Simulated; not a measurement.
**CeO2 (P4_2/mnm): Hubbard U and Hund's J by constrained RPA**

Wanted: the parameters of a Hubbard-Kanamori model for CeO2 (P4_2/mnm).

Calculated with an electronic-structure code; non-magnetic LDA, then constrained RPA, plane waves, PAW.

## (1) The structure

The structure is tetragonal, space group P4_2/mnm (No. 136). Conventional cell: a = 5.135 Å, b = 5.135 Å, c = 3.636 Å, α = 90.00°, β = 90.00°, γ = 90.00°. Ce has 6 O at 2.27 Å nearest. Nearest to O lie 3 Ce at 2.27 Å. Farther neighbours and most contacts between anions are not listed.

The cell and positions are those that the Materials Project relaxed with its own functionals (PBE, PBE+U or r2SCAN), kept fixed. This is not the form that CeO2 usually takes at ambient conditions. The program's search for lower electronic states was switched off, so nothing shows that the state found is the lowest. Spin-orbit coupling is left out unless a step names it. The default PAW set here is soft_2. Its files were made with PBE.

## (2) LDA bands and orbital weights

This step: DFT, LDA, plane waves, PAW.

input.yaml reads:

```yaml
crystal:
  lattice:
    - [3.63075078, -2.5673285, 2.5673285]
    - [-3.63075078, -2.5673285, 2.5673285]
    - [0.0, -2.57133724, -2.57133724]
  atoms:
    - { symbol: Ce, position: [0.5, 0.5, 0.5] }
    - { symbol: Ce, position: [0.0, 0.0, 0.0] }
    - { symbol: O, position: [0.81266, 0.18734, 0.5] }
    - { symbol: O, position: [0.18734, 0.81266, 0.5] }
    - { symbol: O, position: [0.31266, 0.31266, 0.0] }
    - { symbol: O, position: [0.68734, 0.68734, 0.0] }
kpoints:
  mp_grid: { grid: [4, 4, 8] }
  band_path:
    path:
      - [[0.0, 0.0, 0.0], [0.0, 0.5, 0.0], [0.5, 0.5, 0.0], [0.0, 0.0, 0.0], [0.0, 0.0, 0.5], [0.0, 0.5, 0.5], [0.5, 0.5, 0.5], [0.0, 0.0, 0.5]]
      - [[0.0, 0.5, 0.0], [0.0, 0.5, 0.5]]
      - [[0.5, 0.5, 0.0], [0.5, 0.5, 0.5]]
    npoints: 10
hamiltonian:
  xc: lda
scf:
  occupations: { method: gaussian, width: 0.08 }
  n_extra_bands: 28
  max_iter: 150
  lower_state_search: "off"
output:
  eigenvalues: true
  fatbands: true
  write_density: true
  write_potential: true
  elf: true
  volumetric_format: npy
```

Started as:

```console
dft run input.yaml --threads 4 --pin off --max-ram 14745MiB --backend cpu --events-out ev --progress --plain --runs-dir out
```

Numbers of over 12 decimals in the logs are rounded to 6 here.

Output:

```text
Ce: projections on atomic orbitals take those of the free atom [Kr 4d10] 4f1 5s2 5p6 5d1 6s2, of charge +0.00 (hamiltonian.pseudopotentials.projection_atoms); the dataset's partial waves leave at most 1.4e-5 of an orbital's norm unspanned inside its sphere
scf.n_extra_bands = 28 over 24 filled bands (N_el = 48.0): the run solves 52 bands
Engine: dft, aarch64-unknown-linux-gnu
Pseudopotentials: kind: paw
Pseudopotential: Ce, paw, valence charge 12, recommended cutoff 420 eV (normal), Ce.paw
Pseudopotential: O, paw, valence charge 6, recommended cutoff 420 eV (normal), O.paw
Functional definition: SPW92
  exchange = slater_x
  correlation = pw_c
Crystal: 6 atoms, lattice volume = 95.873 Å³
Basis set: ecut = 420 eV, 1877 PW (Γ)
Bands: 52, of which v1, the nominal top of the filled ones, is band 24 counted from 1 (23 counted from 0)
Symmetry: 16 space group operations
Space group: P42/mnm (ITA 136), of the structure as read, at distance tolerance 4.6e-5 Å
k-points: 30 of 128
Non-local potential: Ce, projectors of the file, l = 0: 3, l = 1: 2, l = 2: 2, l = 3: 3
Non-local potential: O, projectors of the file, l = 0: 2, l = 1: 2, l = 2: 1
PAW form: soft (Blöchl's): semilocal exchange-correlation on the pseudo side does not see the compensation charge
PAW frozen core: Ce, regenerated for the run's functional, and the local potential with it (the file was generated under x = pbe(κ = 0.804, μ = 0.219515), c = pbe(β = 0.066725))
PAW frozen core: O, regenerated for the run's functional, and the local potential with it (the file was generated under x = pbe(κ = 0.804, μ = 0.219515), c = pbe(β = 0.066725))
PAW one-centre angular grid: Ce, 590 points (default); XC on 64 Gauss nodes
PAW one-centre angular grid: O, 110 points (default); XC on 64 Gauss nodes
Initial density: superposition of atomic densities (neutral atoms: chi_scale 0, normalization atom), corrected by the library's trained network
Initial wavefunctions: pseudopotential atomic-orbital guess
Functional: x = slater, c = lda
SCF iter   1: F=—  HF=-15025.976681 eV  |F-HF|=—  |Δ(HF+E_count)|=         —  Δρ=2.60e-2  dr2=6.71e-1  ethr=1.77e-3  ⟨swp⟩=5.3  Hψ=6582  notcnv=0  defer=125
preconditioner: auto → Resta (q_TF=auto, 2.431 Å⁻¹)  ε∞=4.5  [insulator: Δε(μ)=1.613 eV  Ē_g=13.463 eV  σ=0.080 eV  W_gap=1.00  n_scr=18 (ndim 8)  ℏωp=25.2 eV  f_vac=0.049  D(μ)=0.00/eV (n_scr^D=0)  ε∞_Penn≈4.5]
SCF iter   2: F=—  HF=-15026.069339 eV  |F-HF|=—  |Δ(HF+E_count)|=   9.27e-2  Δρ=3.41e-2  dr2=1.21e0  ethr=1.40e-3  ⟨swp⟩=4.0  Hψ=2869  notcnv=0  defer=539
SCF iter   3: F=—  HF=-15025.915708 eV  |F-HF|=—  |Δ(HF+E_count)|=   1.54e-1  Δρ=1.13e-2  dr2=1.35e-1  ethr=1.40e-3  ⟨swp⟩=2.2  Hψ=1557  notcnv=0  defer=539
SCF iter   4: F=—  HF=-15025.911959 eV  |F-HF|=—  |Δ(HF+E_count)|=   3.75e-3  Δρ=1.11e-2  dr2=1.30e-1  ethr=2.82e-4  ⟨swp⟩=3.7  Hψ=2321  notcnv=0  defer=539
SCF iter   5: F=—  HF=-15025.899016 eV  |F-HF|=—  |Δ(HF+E_count)|=   1.29e-2  Δρ=5.12e-3  dr2=2.74e-2  ethr=2.72e-4  ⟨swp⟩=2.0  Hψ=1394  notcnv=0  defer=539
SCF iter   6: F=—  HF=-15025.896171 eV  |F-HF|=—  |Δ(HF+E_count)|=   2.85e-3  Δρ=6.44e-4  dr2=4.36e-4  ethr=5.72e-5  ⟨swp⟩=2.0  Hψ=1495  notcnv=0  defer=539
SCF iter   7: F=—  HF=-15025.896129 eV  |F-HF|=—  |Δ(HF+E_count)|=   4.26e-5  Δρ=1.10e-4  dr2=1.34e-5  ethr=9.07e-7  ⟨swp⟩=2.1  Hψ=1613  notcnv=0  defer=539
SCF iter   8: F=—  HF=-15025.896124 eV  |F-HF|=—  |Δ(HF+E_count)|=   4.77e-6  Δρ=3.39e-5  dr2=1.09e-6  ethr=2.79e-8  ⟨swp⟩=1.5  Hψ=1590  notcnv=0  defer=531
SCF iter   9: F=-15025.896124 eV  HF=-15025.896124 eV  |F-HF|=8.42e-8  |Δ(HF+E_count)|=   1.26e-7  Δρ=9.34e-6  dr2=8.87e-8  ethr=2.08e-10  ⟨swp⟩=7.6  Hψ=6938  notcnv=0
SCF 1 converged in 9 iterations: F = -15025.896124 eV  dr2 = 8.87e-8
  greatest PAW one-centre occupation: 0.990 electrons in one spin orbital (limit 2), on the Ce atom at site 1 (counted from 0), in its partial waves of l = 0
NSCF: frozen V_eff on 93 k-points
SCF converged after 9 iterations
Free energy (F): -15025.896124 eV
Harris-Foulkes:  -15025.896124 eV  (|F-HF|=8.42e-8)
Internal energy: -15025.896124 eV  (E = F + TS)
E sigma→0 (E₀):  -15025.896124 eV
Fermi energy:    8.707038 eV
--- Per-component energies (eV) ---
  E_band       = -95.288617
  E_kinetic    = 1464.687510
  E_local      = -2338.768769  (includes V_loc(G=0)·N_el)
  E_nonlocal   = 83.608709
  E_hartree    = 824.255544
  E_xc         = -745.652600
  E_vxc        = -883.132734  (∫ρ·V_xc dr)
  E_paw        = -11177.034364  (= ΣΔE_a)
  E_vpaw       = -70.205292  (= ΣTr[D̂ρ^β])
  E_aug_tail   = 0.009822  (compensation charges beyond the density's cutoff)
  E_ewald      = -3138.260362
  E_core_change = 1.258386  (= ΣΔE_core)
  E_smearing   = -0.000000  (= −TS)
  E_closure    = -0.000000  (closes the sum)
  Σ components = -15025.896124   (vs F -15025.896124, Δ=0.00e0)
--- Band table (eV; the first three rows and the last of 30) ---
  k-point 0: bands = [... 20 lower, 7.2318, 7.2318, 7.3475, 7.7469, 9.7631, 9.7631, 9.7953, 9.9039, ... 24 higher]
  k-point 1: bands = [... 20 lower, 7.1541, 7.2846, 7.2846, 7.6022, 9.7738, 9.7738, 9.8785, 9.9119, ... 24 higher]
  k-point 2: bands = [... 20 lower, 6.6637, 7.2234, 7.4216, 7.4216, 9.8017, 9.8017, 9.8834, 9.9535, ... 24 higher]
  k-point 29: bands = [... 20 lower, 7.0243, 7.0243, 7.2664, 7.2664, 9.7824, 9.7824, 9.8254, 9.8254, ... 24 higher]
```

It took 7.5 s on 4 threads of Arm Neoverse V1, shared host; peak memory 0.55 GiB.

This step gave:

* filled bands: 24
* gap: 1.923 eV
* valence top at: Γ
* conduction bottom at: M
* least direct gap: 2.016 eV

The gap is indirect, with the least direct gap 0.09 eV higher.

Electronic bands along the path, in eV, zero at the Fermi level:

```csv
point,band 21,band 22,band 23,band 24,band 25,band 26,band 27,band 28
Γ,-1.48,-1.48,-1.36,-0.96,1.06,1.06,1.09,1.20
halfway,-1.85,-1.73,-1.49,-1.13,1.05,1.06,1.11,1.18
X,-1.73,-1.73,-1.51,-1.51,1.05,1.05,1.15,1.15
halfway,-1.67,-1.67,-1.66,-1.66,1.01,1.01,1.15,1.15
M,-1.60,-1.60,-1.59,-1.59,0.96,0.96,1.15,1.15
halfway,-1.80,-1.54,-1.53,-1.29,1.01,1.06,1.12,1.18
Γ,-1.48,-1.48,-1.36,-0.96,1.06,1.06,1.09,1.20
halfway,-2.04,-1.48,-1.29,-1.29,1.09,1.09,1.18,1.25
Z,-1.65,-1.65,-1.09,-1.09,1.14,1.14,1.15,1.15
halfway,-1.57,-1.57,-1.25,-1.25,1.11,1.11,1.13,1.13
R,-1.72,-1.72,-1.44,-1.44,1.07,1.07,1.08,1.08
halfway,-1.58,-1.58,-1.47,-1.47,1.07,1.07,1.10,1.10
A,-1.68,-1.68,-1.44,-1.44,1.08,1.08,1.12,1.12
halfway,-1.67,-1.57,-1.50,-1.25,1.07,1.08,1.11,1.14
Z,-1.65,-1.65,-1.09,-1.09,1.14,1.14,1.15,1.15
jump to X,-1.73,-1.73,-1.51,-1.51,1.05,1.05,1.15,1.15
halfway,-1.95,-1.95,-1.43,-1.43,1.09,1.09,1.13,1.13
R,-1.72,-1.72,-1.44,-1.44,1.07,1.07,1.08,1.08
jump to M,-1.60,-1.60,-1.59,-1.59,0.96,0.96,1.15,1.15
halfway,-1.91,-1.91,-1.45,-1.45,1.02,1.02,1.13,1.13
A,-1.68,-1.68,-1.44,-1.44,1.08,1.08,1.12,1.12
```

Of the projections kept (Ce 5d, Ce 4f, O 2p), the largest for each band there; the rest of the weight can lie on other orbitals:

```csv
point,band 21,band 22,band 23,band 24,band 25,band 26,band 27,band 28
Γ,O 2p 0.74,O 2p 0.74,O 2p 0.77,O 2p 1.00,Ce 4f 1.00,Ce 4f 1.00,Ce 4f 1.00,Ce 4f 1.00
X,O 2p 0.73,O 2p 0.73,O 2p 0.89,O 2p 0.89,Ce 4f 0.99,Ce 4f 0.99,Ce 4f 1.00,Ce 4f 1.00
M,O 2p 0.69,O 2p 0.69,O 2p 0.73,O 2p 0.73,Ce 4f 1.00,Ce 4f 1.00,Ce 4f 0.99,Ce 4f 0.99
Γ,O 2p 0.74,O 2p 0.74,O 2p 0.77,O 2p 1.00,Ce 4f 1.00,Ce 4f 1.00,Ce 4f 1.00,Ce 4f 1.00
Z,O 2p 0.77,O 2p 0.77,O 2p 0.84,O 2p 0.84,Ce 4f 1.00,Ce 4f 1.00,Ce 4f 0.98,Ce 4f 0.98
R,O 2p 0.74,O 2p 0.74,O 2p 0.74,O 2p 0.74,Ce 4f 1.00,Ce 4f 1.00,Ce 4f 1.00,Ce 4f 1.00
```

Valence density in the ab plane at fractional z = 0.000, with atoms of Ce and O within 0.2 Å of it. It is the smooth field of the valence electrons, not physical close to the nuclei.

Ten even steps from '_' (-3.0 e/Å³) to '@' (6.9 e/Å³), each cell a mean:
```
::++==------------------++==
++==--------------------====
----------------==++++==----
----------------++@@%%++----
----------------++%%##==----
------------------====------
----------------------------
------==**++----------------
------**@@%%==--------------
------++%%**==--------------
==------==----------------==
++++==------------------==++
__====------------------++::
```
Columns run along a (5.1 Å), rows up along b (5.1 Å). Atoms in or near the plane, at fractional coordinates: Ce at (0.00, 0.00), O at (0.31, 0.31), O at (0.69, 0.69).

Electrostatic potential energy in the ab plane at fractional z = 0.000, with atoms of Ce and O within 0.2 Å of it. With pseudopotentials it is smooth inside the atoms' cores, unlike the true potential.

Values in eV, 13 rows by 14 columns, each cell a mean:
```
-52 -43 -20   1  10  13  14  15  14  12   7  -7 -31 -50
-33 -23  -7   6  11  13  14  15  14  12   9   2 -14 -29
 -5  -1   5  10  12  13  14  14   2 -17 -15   2   4  -3
  9   9  11  12  13  13  13  11 -19 -43 -39 -12  10   9
 13  13  13  13  13  13  12  11 -14 -36 -32  -6  13  13
 14  14  14  14  13  12  12  11   8  -3   0  11  14  14
 14  15  14  13  10  11  11  11  12  12  13  14  14  14
 14  14  12  -7 -23 -15   7  12  12  13  13  14  14  14
 11  12   5 -27 -46 -35  -3  13  13  13  13  12  12  11
  4   7   5 -19 -34 -25   4  13  14  13  12  10   8   5
-19 -11   1   5   0   6  13  14  14  13  10   5  -5 -16
-46 -35 -14   4  11  13  14  14  14  12   8  -3 -24 -42
-52 -47 -23   0  10  13  14  14  14  12   6 -10 -35 -52
```
Columns run along a (5.1 Å; values clipped at the 3rd and 97th percentile), rows up along b (5.1 Å). Atoms in or near the plane, at fractional coordinates: Ce at (0.00, 0.00), O at (0.31, 0.31), O at (0.69, 0.69).

[end of part 1 of 2]

[Paths, hosts, dates, memory and timing lines, banners, echoed tables and standing remarks are left out of the program output.]

[Logs are printed without paths, hosts, clocks, repeated set-up lines and the standing remarks that a program may print on its own settings, such as how far it seeks lower states.]

[Runs of the session that timed out or met a known fault of the program may be left out.]

[Hosts, paths, dates, database ids (printed as entryN), source tags and the programs' standing remarks are cut or masked in the printed files.]
